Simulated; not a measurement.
**Re-Os-Os-Re stack of (100) layers: electron–phonon coupling and resistivity**

The plan: relax Re-Os-Os-Re stack of (100) layers, check its phonons, and, if the lattice is stable, compute its Eliashberg function and ρ(T).

Program: an electronic-structure code. Level of theory: DFT PBEsol, scalar-relativistic, plane waves, PAW; PAW set soft_1. Results are calculated unless marked as measured.

### Step 1. The structure

The cell holds 4 atoms: 2 Re and 2 Os. Cell: a = 2.709 Å, b = 2.709 Å, c = 16.748 Å, α = 90.0°, β = 90.0°, γ = 90.0°. Vacuum lies along c.

### Step 2. Rough relaxation

Large forces or a large pressure at the start call for a first relaxation with loose thresholds.

input.yaml

```yaml
crystal:
  lattice:
    - [2.70946, 0.0, 0.0]
    - [0.0, 2.70946, 0.0]
    - [0.0, 0.0, 16.74764]
  atoms:
    - { symbol: Re, position: [0.0, 0.0, 0.32840452] }
    - { symbol: Os, position: [0.5, 0.5, 0.44280151] }
    - { symbol: Os, position: [0.0, 0.0, 0.55719849] }
    - { symbol: Re, position: [0.5, 0.5, 0.67159548] }
  periodic: [true, true, false]
kpoints:
  mp_grid: { grid: [8, 8, 1] }
hamiltonian:
  xc: pbesol
  pseudopotentials: { kind: paw, paw: { folder: soft_1 }, xc_functional: pbe }
scf:
  occupations: { method: gaussian, width: 0.1 }
output:
  forces: true
  stress: true
  eigenvalues: true
relax:
  adjacent_minimum: "off"
  f_tol: 0.05
  max_steps: 80
  cell: { stress_2d_tol: 0.02 }
```

The run is started by

```console
> dft run input.yaml --threads 4 --pin off --max-ram 12288MiB --backend cpu --events-out ev --progress --plain --runs-dir out
```

Numbers of over 12 decimals in the logs are rounded to 6 here.

The log of the run:

```text
Warning: crystal.periodic: the lattice vector that does not repeat stood 0.000° off the slab's normal, 16.748 Å along it as the deck builds it. The run solves the slab on a vector along the normal, 35.295 Å long, with every atom where it was (on the deck's vector they left 11.00 Å outside them, and the widest stretch free of ions among them is 1.92 Å). A fractional position that the run reports is one of the run's ce [...]
The last accepted step is kept in <dir> (removed where the run ends without a failure and the disk answers)
crystal.periodic: the lattice vector that does not repeat stood 0.000° off the slab's normal, 16.748 Å along it as the deck builds it. The run solves the slab on a vector along the normal, 35.295 Å long, with every atom where it was (on the deck's vector they left 11.00 Å outside them, and the widest stretch free of ions among them is 1.92 Å). A fractional position that the run reports is one of the run's cell, which [...]
Engine: dft, aarch64-unknown-linux-gnu
Pseudopotentials: kind: paw
Pseudopotential: Re, paw, valence charge 15, recommended cutoff 420 eV (normal), soft_1/Re.paw
Pseudopotential: Os, paw, valence charge 16, recommended cutoff 420 eV (normal), soft_1/Os.paw
Functional definition: PBEsol
  exchange = pbesol_x
  correlation = pbesol_c
Crystal: 4 atoms, lattice volume = 259.109 Å³
Basis set: ecut = 420 eV, 5177 PW (Γ), exchange–correlation on 40×40×480 points (8 copies of the dense FFT grid, shifted against one another)
Bands: 38, of which v1, the nominal top of the filled ones, is band 31 counted from 1 (30 counted from 0)
Symmetry: 16 space group operations
Space group: P4/nmm (ITA 129), of the structure as read, at distance tolerance 6.4e-5 Å
k-points: 15 of 64
Non-local potential: Re, projectors of the file, l = 0: 3, l = 1: 2, l = 2: 2, l = 3: 1
Non-local potential: Os, projectors of the file, l = 0: 3, l = 1: 2, l = 2: 2, l = 3: 1
PAW form: soft (Blöchl's): semilocal exchange-correlation on the pseudo side does not see the compensation charge
PAW frozen core: Re, regenerated for the run's functional, and the local potential with it (the file was generated under x = pbe(κ = 0.804, μ = 0.219515), c = pbe(β = 0.066725))
PAW frozen core: Os, regenerated for the run's functional, and the local potential with it (the file was generated under x = pbe(κ = 0.804, μ = 0.219515), c = pbe(β = 0.066725))
PAW one-centre angular grid: Re, 590 points (default); XC on 64 Gauss nodes
PAW one-centre angular grid: Os, 590 points (default); XC on 64 Gauss nodes
Initial density: superposition of atomic densities (neutral atoms: chi_scale 0, normalization atom)
Initial wavefunctions: pseudopotential atomic-orbital guess
Functional: x = pbesol(κ = 0.804, μ = 0.123457), c = pbesol(β = 0.046)
SCF iter   1: F=—  HF=-43978.785347 eV  |F-HF|=—  |Δ(HF+E_count)|=         —  Δρ=3.21e-2  dr2=1.18e1  ethr=3.10e-3  ⟨swp⟩=16.1  Hψ=4289  notcnv=0
preconditioner: auto → LDOS  [metal: Δε(μ)=0.064 eV  Ē_g=5.637 eV  σ=0.100 eV  W_gap=0.35  n_scr=24 (ndim 8)  ℏωp=12.6 eV  f_vac=0.714  D(μ)=5.10/eV (n_scr^D=20)  β→1.0]
SCF iter   2: F=—  HF=-43978.022415 eV  |F-HF|=—  |Δ(HF+E_count)|=   7.63e-1  Δρ=2.54e-2  dr2=3.69e0  ethr=3.10e-3  ⟨swp⟩=4.7  Hψ=1781  notcnv=0  defer=21
SCF iter   3: F=—  HF=-43977.209374 eV  |F-HF|=—  |Δ(HF+E_count)|=   8.13e-1  Δρ=6.58e-3  dr2=4.67e-1  ethr=3.10e-3  ⟨swp⟩=4.2  Hψ=1511  notcnv=0  defer=20
SCF iter   4: F=—  HF=-43977.157923 eV  |F-HF|=—  |Δ(HF+E_count)|=   5.15e-2  Δρ=2.27e-3  dr2=2.59e-2  ethr=7.54e-4  ⟨swp⟩=3.2  Hψ=1227  notcnv=0  defer=22
SCF iter   5: F=—  HF=-43977.151995 eV  |F-HF|=—  |Δ(HF+E_count)|=   5.93e-3  Δρ=7.51e-4  dr2=1.23e-3  ethr=4.18e-5  ⟨swp⟩=4.5  Hψ=1427  notcnv=0  defer=22
SCF iter   6: F=—  HF=-43977.152430 eV  |F-HF|=—  |Δ(HF+E_count)|=   4.36e-4  Δρ=2.43e-4  dr2=3.71e-4  ethr=1.99e-6  ⟨swp⟩=3.3  Hψ=1293  notcnv=0  defer=22
SCF iter   7: F=—  HF=-43977.152382 eV  |F-HF|=—  |Δ(HF+E_count)|=   4.85e-5  Δρ=7.60e-5  dr2=1.37e-5  ethr=5.98e-7  ⟨swp⟩=3.7  Hψ=1164  notcnv=0  defer=22
SCF iter   8: F=—  HF=-43977.152376 eV  |F-HF|=—  |Δ(HF+E_count)|=   6.11e-6  Δρ=2.36e-5  dr2=2.32e-6  ethr=2.20e-8  ⟨swp⟩=3.6  Hψ=1376  notcnv=0  defer=22
SCF iter   9: F=—  HF=-43977.152377 eV  |F-HF|=—  |Δ(HF+E_count)|=   1.08e-6  Δρ=5.35e-6  dr2=1.13e-7  ethr=3.74e-9  ⟨swp⟩=4.4  Hψ=1345  notcnv=0  defer=22
SCF iter  10: F=-43977.152377 eV  HF=-43977.152377 eV  |F-HF|=1.20e-8  |Δ(HF+E_count)|=   1.25e-7  Δρ=1.85e-6  dr2=7.00e-9  ethr=1.61e-10  ⟨swp⟩=19.3  Hψ=3771  notcnv=0
SCF 1 converged in 10 iterations: F = -43977.152377 eV  dr2 = 7.00e-9
  greatest PAW one-centre occupation: 1.000 electrons in one spin orbital (limit 2), on the Os atom at site 2 (counted from 0), in its partial waves of l = 0
relax step   1: F+E_penalty+E_count = -43977.15237687 eV  Δ(F+E_penalty+E_count) = +0.000e0 eV  max|allowed force component| = 1.088e0 eV/Å  Δτ_max = 0.0000 Å  P = -14.527 N/m  Ω = 259.109 Å³  fix = [c, alpha, beta]  reactions: c +0.000 N/m  (10 SCF iters, dr2 threshold 1.00e-7 eV, accepted)
Crystal: 4 atoms, lattice volume = 234.477 Å³
Basis set: ecut = 420 eV, 4649 PW (Γ), exchange–correlation on 40×40×480 points (8 copies of the dense FFT grid, shifted against one another)
Initial density: handed on by an earlier stage of this run
Initial wavefunctions: those handed on with the density
iter 1 solved again at ethr=6.74e-4 eV; its pass at ethr=3.10e-3 eV (dr2=4.18e-1 eV) is discarded
SCF iter   1: F=—  HF=-43976.943548 eV  |F-HF|=—  |Δ(HF+E_count)|=         —  Δρ=7.39e-3  dr2=4.22e-1  ethr=6.74e-4  ⟨swp⟩=2.1  Hψ=4594  notcnv=0
preconditioner: auto → LDOS  [metal: Δε(μ)=0.074 eV  Ē_g=6.109 eV  σ=0.100 eV  W_gap=0.40  n_scr=24 (ndim 8)  ℏωp=13.3 eV  f_vac=0.720  D(μ)=4.26/eV (n_scr^D=20)  β→1.0]
SCF iter   2: F=—  HF=-43976.968463 eV  |F-HF|=—  |Δ(HF+E_count)|=   2.49e-2  Δρ=8.17e-3  dr2=5.17e-1  ethr=6.74e-4  ⟨swp⟩=4.4  Hψ=1437  notcnv=0  defer=3
SCF iter   3: F=—  HF=-43976.862714 eV  |F-HF|=—  |Δ(HF+E_count)|=   1.06e-1  Δρ=1.80e-3  dr2=1.52e-2  ethr=6.74e-4  ⟨swp⟩=3.1  Hψ=1265  notcnv=0  defer=24
SCF iter   4: F=—  HF=-43976.862679 eV  |F-HF|=—  |Δ(HF+E_count)|=   3.49e-5  Δρ=4.98e-4  dr2=2.18e-3  ethr=2.45e-5  ⟨swp⟩=3.6  Hψ=1296  notcnv=0  defer=24
SCF iter   5: F=—  HF=-43976.862523 eV  |F-HF|=—  |Δ(HF+E_count)|=   1.56e-4  Δρ=1.64e-4  dr2=1.07e-4  ethr=3.52e-6  ⟨swp⟩=4.1  Hψ=1234  notcnv=0  defer=24
SCF iter   6: F=—  HF=-43976.862457 eV  |F-HF|=—  |Δ(HF+E_count)|=   6.62e-5  Δρ=7.05e-5  dr2=2.31e-5  ethr=1.73e-7  ⟨swp⟩=4.2  Hψ=1345  notcnv=0  defer=24
[...]
[... from here on, the SCF cycles and remarks between the steps are left out ...]
relax step   4: F+E_penalty+E_count = -43977.34937933 eV  Δ(F+E_penalty+E_count) = -1.384e-2 eV  max|allowed force component| = 1.523e-1 eV/Å  Δτ_max = 0.0181 Å  P = +1.687 N/m  Ω = 249.310 Å³  energy of the carried Pulay correction = +1.269e-3 eV  fix = [c, alpha, beta]  reactions: c +0.000 N/m  (7 SCF iters, dr2 threshold 4.00e-7 eV, accepted)
relax step   5: F+E_penalty+E_count = -43977.35899004 eV  Δ(F+E_penalty+E_count) = -9.611e-3 eV  max|allowed force component| = 1.746e-1 eV/Å  Δτ_max = 0.0184 Å  P = +2.469 N/m  Ω = 250.389 Å³  energy of the carried Pulay correction = +1.127e-3 eV  fix = [c, alpha, beta]  reactions: c +0.000 N/m  (6 SCF iters, dr2 threshold 4.00e-7 eV, accepted)
relax step   6: F+E_penalty+E_count = -43977.21648048 eV  Δ(F+E_penalty+E_count) = +1.425e-1 eV  max|allowed force component| = 1.498e0 eV/Å  Δτ_max = 0.0947 Å  P = +4.488 N/m  Ω = 257.115 Å³  energy of the carried Pulay correction = +2.543e-4 eV  fix = [c, alpha, beta]  (7 SCF iters, dr2 threshold 4.00e-7 eV, rejected (line search))
relax step   7: F+E_penalty+E_count = -43977.37365761 eV  Δ(F+E_penalty+E_count) = -1.467e-2 eV  max|allowed force component| = 1.309e-1 eV/Å  Δτ_max = 0.0149 Å  P = +0.538 N/m  Ω = 253.010 Å³  energy of the carried Pulay correction = +7.843e-4 eV  fix = [c, alpha, beta]  reactions: c +0.000 N/m  (14 SCF iters, accepted)
relax step   8: F+E_penalty+E_count = -43977.37270505 eV  Δ(F+E_penalty+E_count) = +9.526e-4 eV  max|allowed force component| = 1.802e-1 eV/Å  Δτ_max = 0.0283 Å  P = -0.463 N/m  Ω = 254.985 Å³  energy of the carried Pulay correction = +5.283e-4 eV  fix = [c, alpha, beta]  (8 SCF iters, dr2 threshold 4.00e-7 eV, rejected (line search))
relax step   9: F+E_penalty+E_count = -43977.37580947 eV  Δ(F+E_penalty+E_count) = -2.152e-3 eV  max|allowed force component| = 2.052e-2 eV/Å  Δτ_max = 0.0138 Å  P = +0.118 N/m  Ω = 253.859 Å³  energy of the carried Pulay correction = +6.739e-4 eV  fix = [c, alpha, beta]  reactions: c +0.000 N/m  (12 SCF iters, accepted)
relax step  10: F+E_penalty+E_count = -43977.37582111 eV  Δ(F+E_penalty+E_count) = -1.164e-5 eV  max|allowed force component| = 7.484e-3 eV/Å  Δτ_max = 0.0010 Å  P = -0.018 N/m  Ω = 254.004 Å³  energy of the carried Pulay correction = +6.552e-4 eV  fix = [c, alpha, beta]  reactions: c +0.000 N/m  (6 SCF iters, dr2 threshold 1.40e-8 eV, accepted)
Basis set: ecut = 420 eV, 5025 PW (Γ), exchange–correlation on 36×36×480 points (8 copies of the dense FFT grid, shifted against one another)
Initial wavefunctions: pseudopotential atomic-orbital guess (no wavefunctions were taken with the density)
iter 1 solved again at ethr=7.33e-8 eV; its pass at ethr=3.10e-3 eV (dr2=4.54e-5 eV) is discarded
SCF iter   1: F=—  HF=-43977.374940 eV  |F-HF|=—  |Δ(HF+E_count)|=         —  Δρ=2.65e-5  dr2=3.19e-7  ethr=7.33e-8  ⟨swp⟩=8.3  Hψ=7616  notcnv=0
SCF iter   2: F=—  HF=-43977.375071 eV  |F-HF|=—  |Δ(HF+E_count)|=   1.31e-4  Δρ=7.15e-6  dr2=2.97e-7  ethr=5.15e-10  ⟨swp⟩=4.4  Hψ=1674  notcnv=0
SCF iter   3: F=—  HF=-43977.375071 eV  |F-HF|=—  |Δ(HF+E_count)|=   1.21e-8  Δρ=8.25e-6  dr2=1.10e-6  ethr=4.79e-10  ⟨swp⟩=3.3  Hψ=1224  notcnv=0  recentre
SCF iter   4: F=—  HF=-43977.375071 eV  |F-HF|=—  |Δ(HF+E_count)|=   4.47e-8  Δρ=1.25e-6  dr2=6.06e-9  ethr=4.79e-10  ⟨swp⟩=2.2  Hψ=697  notcnv=0
SCF iter   5: F=—  HF=-43977.375071 eV  |F-HF|=—  |Δ(HF+E_count)|=   3.55e-9  Δρ=4.30e-7  dr2=4.38e-10  ethr=9.77e-12  ⟨swp⟩=3.6  Hψ=1249  notcnv=0
SCF iter   6: F=—  HF=-43977.375071 eV  |F-HF|=—  |Δ(HF+E_count)|=  3.49e-10  Δρ=1.33e-7  dr2=4.07e-11  ethr=1.00e-12  ⟨swp⟩=4.0  Hψ=1332  notcnv=0
SCF iter   7: F=—  HF=-43977.375071 eV  |F-HF|=—  |Δ(HF+E_count)|=  3.86e-10  Δρ=4.22e-8  dr2=7.42e-12  ethr=1.00e-12  ⟨swp⟩=1.7  Hψ=690  notcnv=0
SCF iter   8: F=—  HF=-43977.375071 eV  |F-HF|=—  |Δ(HF+E_count)|=  2.18e-10  Δρ=2.52e-8  dr2=3.47e-12  ethr=1.00e-12  ⟨swp⟩=16.0  Hψ=4338  notcnv=0
SCF iter   9: F=-43977.375071 eV  HF=-43977.375071 eV  |F-HF|=9.46e-11  |Δ(HF+E_count)|=  7.28e-11  Δρ=7.20e-9  dr2=3.62e-13  ethr=1.00e-12  ⟨swp⟩=8.8  Hψ=3115  notcnv=0
SCF 11 converged in 9 iterations: F = -43977.375071 eV  dr2 = 3.62e-13
relax step  11: F+E_penalty+E_count = -43977.37507091 eV  Δ(F+E_penalty+E_count) = +7.502e-4 eV  max|allowed force component| = 7.690e-3 eV/Å  Δτ_max = 0.0000 Å  P = -0.011 N/m  Ω = 254.004 Å³  fix = [c, alpha, beta]  reactions: c +0.000 N/m  stress off target by 1.11e-2 N/m on what of the cell is left free  SCF on the basis re-selected at this cell (its energy is not comparable with the rows above)  (9 SCF iters)
basis re-selected at this cell: Δ(F+E_penalty+E_count) = +7.502e-4 eV, ΔP = +0.007 N/m vs the last step (what re-selecting the basis moved, of the pressure what is left beyond the Pulay correction that the steps carried, after the strain that the cell walked since its last selection, with what the two solves' SCF thresholds leave and, on support functions, any second-order correction that the steps lacked; it is no measure of the basis error at this ecutwfc). The dense FFT grid was sized anew with the basis: this SCF ran on 18×18×240 points, the steps before it on 20×20×240, so part of this shift can come from that change (see relax.cell in the input reference). [rest of the remark cut]
SCF converged after 9 iterations
Free energy (F): -43977.375071 eV
Harris-Foulkes:  -43977.375071 eV  (|F-HF|=9.46e-11)
Internal energy: -43977.369593 eV  (E = F + TS)
E sigma→0 (E₀):  -43977.372332 eV
Entropy (-TS):   -0.005478 eV (-1.370 meV/atom)
Fermi energy:    -5.077448 eV
--- Per-component energies (eV) ---
  E_band       = -2134.875437
  E_kinetic    = 2029.703854
  E_local      = -310852.029488  (includes V_loc(G=0)·N_el)
  E_nonlocal   = 568.291352
  E_hartree    = 154000.121799
  E_xc         = -1170.708012
  E_vxc        = -1068.165645  (∫ρ·V_xc dr)
  E_paw        = -34983.038653  (= ΣΔE_a)
  E_vpaw       = -812.920158  (= ΣTr[D̂ρ^β])
  E_aug_tail   = 0.001036  (compensation charges beyond the density's cutoff)
  E_ewald      = 146429.325870
  E_core_change = 0.962649  (= ΣΔE_core)
  E_smearing   = -0.005478  (= −TS)
  E_closure    = -0.000000  (closes the sum)
  Σ components = -43977.375071   (vs F -43977.375071, Δ=0.00e0)
--- Forces (eV/Å), atoms counted from 1 ---
  atom   1  Re     0.00000000     0.00000000    -0.00251023
  atom   2  Os     0.00000000     0.00000000     0.00768993
  atom   3  Os     0.00000000     0.00000000    -0.00768993
  atom   4  Re    -0.00000000     0.00000000     0.00251023
  max |Σ_I F_I| component: 1.01e-28 eV/Å
--- 2D stress c σ (N/m, compression-positive) ---
       -0.011092       0.000000       0.000000
        0.000000      -0.011092       0.000000
        0.000000       0.000000       0.000000
  P = ½ c Tr σ = -0.0111 N/m
--- Band table (eV; the first three rows and the last of 15) ---
  k-point 0: bands = [... 27 lower, -6.1285, -6.0008, -6.0008, -5.3998, -4.6384, -4.4496, -3.7998, -3.1741, ... 3 higher]
  k-point 1: bands = [... 27 lower, -6.2338, -5.8594, -5.6421, -5.3755, -5.2886, -4.8076, -4.6709, -4.3874, ... 3 higher]
  k-point 2: bands = [... 27 lower, -6.8385, -6.7381, -6.2125, -5.9427, -5.2923, -4.9498, -4.5954, -3.9939, ... 3 higher]
  k-point 14: bands = [... 27 lower, -4.4841, -3.5311, -3.5311, -2.7852, -2.7852, -1.6634, -1.6634, -0.7063, ... 3 higher]
--- Relaxed structure (10 steps of the walk, 7 accepted, 1 SCFs on fresh bases) ---
  F+E_penalty+E_count = -43977.37507091 eV   max|allowed force component| = 7.690e-3 eV/Å   (the final SCF, on the basis selected at the relaxed cell)
  cell:  # Å, volume = 254.0040 Å³
    - [2.682637, 0, 0.0]
    - [0, 2.682637, 0.0]
    - [0.0, 0.0, 35.295277]
  atoms:
    - { symbol: Re, position: [0, 0, 0.157417] }
    - { symbol: Os, position: [0.5, 0.5, 0.208235] }
    - { symbol: Os, position: [0, 0, 0.266266] }
    - { symbol: Re, position: [0.5, 0.5, 0.317084] }
```

Elapsed: 39 s, on 4 threads of Arm Neoverse V1, shared host; peak memory 0.66 GiB; 2.5 min of CPU time.

Relaxation path:

| step | energy less that of the first step (eV) | largest force component (eV/Å) | volume (Å³) |
| --- | --- | --- | --- |
| 1 | 0.0000 | 1.0879 | 259.11 |
| 2 | 0.2899 | 1.6284 | 234.48 |
| 3 | -0.1832 | 0.4562 | 250.81 |
| 4 | -0.1970 | 0.1523 | 249.31 |
| 5 | -0.2066 | 0.1746 | 250.39 |
| 6 | -0.0641 | 1.4978 | 257.12 |
| 7 | -0.2213 | 0.1309 | 253.01 |
| 8 | -0.2203 | 0.1802 | 254.98 |
| 9 | -0.2234 | 0.0205 | 253.86 |
| 10 | -0.2234 | 0.0075 | 254.00 |
| 11* | -0.2227 | 0.0077 | 254.00 |

Relaxation steps marked * repeat the geometry before them on a plane-wave basis chosen anew for their cell, so energy and pressure can jump there. Relaxation steps 2, 6, 8 were tried and not accepted.

The run keeps the 16 symmetry operations that it works with, so distortions that break them were not tested.

| cell as run | before | after | change |
| --- | --- | --- | --- |
| a (Å) | 2.709 | 2.683 | -1.0 % |
| b (Å) | 2.709 | 2.683 | -1.0 % |

The atoms that moved most (Å, along periodic axes as changes of fractional coordinates times the final cell, across vacuum about the mean position):

| atom | dx | dy | dz | length |
| --- | --- | --- | --- | --- |
| Os2 | 0.000 | 0.000 | -0.066 | 0.066 |
| Os3 | 0.000 | 0.000 | 0.066 | 0.066 |
| Re1 | 0.000 | 0.000 | 0.056 | 0.056 |
| Re4 | 0.000 | 0.000 | -0.056 | 0.056 |

Final coordinates:

```xyz
4
Lattice="2.6826 0.0000 0.0000 0.0000 2.6826 0.0000 0.0000 0.0000 35.2953" Properties=species:S:1:pos:R:3
Re    0.0000    0.0000    5.5561
Os    1.3413    1.3413    7.3497
Os    0.0000    0.0000    9.3979
Re    1.3413    1.3413   11.1916
```

This step gave:

- metallic on mesh: yes
- gap on the k-mesh: 0 eV

The relaxation ends with a largest force component of 0.0077 eV/Å.

### Step 3. Relaxation

Lattice constant and positions set the bands and the force constants, so the cell is relaxed first.

input.yaml, the sections that differ from step 2:

```yaml
crystal:
  lattice:
    - [2.6826372558, 0.0, 0.0]
    - [0.0, 2.6826372558, 0.0]
    - [0.0, 0.0, 35.2952772987]
  atoms:
    - { symbol: Re, position: [0.0, 0.0, 0.1574171745] }
    - { symbol: Os, position: [0.5, 0.5, 0.2082345224] }
    - { symbol: Os, position: [0.0, 0.0, 0.2662663537] }
    - { symbol: Re, position: [0.5, 0.5, 0.3170837016] }
  periodic: [true, true, false]
kpoints:
  mp_grid: { grid: [12, 12, 1] }
relax:
  adjacent_minimum: "off"
  f_tol: 0.005
  max_steps: 80
  cell: { stress_2d_tol: 0.02 }
# hamiltonian, scf, output: as in step 2
```

The log of the run:

```text
[the first part of the log is left out]
  E_aug_tail   = 0.001020  (compensation charges beyond the density's cutoff)
  E_ewald      = 147995.955682
  E_core_change = 0.962649  (= ΣΔE_core)
  E_smearing   = -0.018457  (= −TS)
  E_closure    = -0.000000  (closes the sum)
  Σ components = -43977.310020   (vs F -43977.310020, Δ=0.00e0)
--- Forces (eV/Å), atoms counted from 1 ---
  atom   1  Re     0.00000000     0.00000000    -0.00026318
  atom   2  Os    -0.00000000     0.00000000     0.00031113
[...]
-0.000000      -0.009467       0.000000
        0.000000       0.000000       0.000000
  P = ½ c Tr σ = -0.0095 N/m
--- Band table (eV; the first three rows and the last of 28) ---
[...]
--- Relaxed structure (6 steps of the walk, 6 accepted, 1 SCFs on fresh bases) ---
[...]
cell:  # Å, volume = 250.5459 Å³
    - [2.664314, 0, 0.0]
    - [0, 2.664314, 0.0]
    - [0.0, 0.0, 35.2952772987]
  atoms:
    - { symbol: Re, position: [0, 0, 0.156344] }
    - { symbol: Os, position: [0.5, 0.5, 0.208836] }
    - { symbol: Os, position: [0, 0, 0.265665] }
    - { symbol: Re, position: [0.5, 0.5, 0.318157] }
```

Elapsed: 36 s, on 4 threads; peak memory 0.71 GiB.

Relaxation path:

| step | energy less that of the first step (eV) | largest force component (eV/Å) | volume (Å³) |
| --- | --- | --- | --- |
| 1 | 0.0000 | 0.3970 | 254.00 |
| 2 | -0.0040 | 0.2357 | 253.14 |
| 3 | -0.0053 | 0.2587 | 251.95 |
| 4 | -0.0137 | 0.0631 | 250.49 |
| 5 | -0.0139 | 0.0065 | 250.61 |
| 6 | -0.0139 | 0.0003 | 250.55 |
| 7 | -0.0134 | 0.0003 | 250.55 |

The log counts 1 steps on a newly chosen plane-wave basis, not all of them marked here; energy and pressure can jump at such steps.

| cell as run | before | after | change |
| --- | --- | --- | --- |
| a (Å) | 2.683 | 2.664 | -0.7 % |
| b (Å) | 2.683 | 2.664 | -0.7 % |

The atoms that moved most (Å, along periodic axes as changes of fractional coordinates times the final cell, across vacuum about the mean position):

| atom | dx | dy | dz | length |
| --- | --- | --- | --- | --- |
| Re1 | 0.000 | 0.000 | -0.038 | 0.038 |
| Re4 | 0.000 | 0.000 | 0.038 | 0.038 |
| Os2 | 0.000 | 0.000 | 0.021 | 0.021 |
| Os3 | 0.000 | 0.000 | -0.021 | 0.021 |

Final coordinates:

```xyz
4
Lattice="2.6643 0.0000 0.0000 0.0000 2.6643 0.0000 0.0000 0.0000 35.2953" Properties=species:S:1:pos:R:3
Re    0.0000    0.0000    5.5182
Os    1.3322    1.3322    7.3709
Os    0.0000    0.0000    9.3767
Re    1.3322    1.3322   11.2294
```

The relaxation ends with a largest force component of 3.1e-4 eV/Å.

(Part 1 of 5 ends here.)

[Logs are printed without paths, hosts, clocks, repeated set-up lines and the standing remarks that a program may print on its own settings, such as how far it seeks lower states.]

[Hosts, paths, dates, database ids (printed as entryN), source tags and the programs' standing remarks are cut or masked in the printed files.]
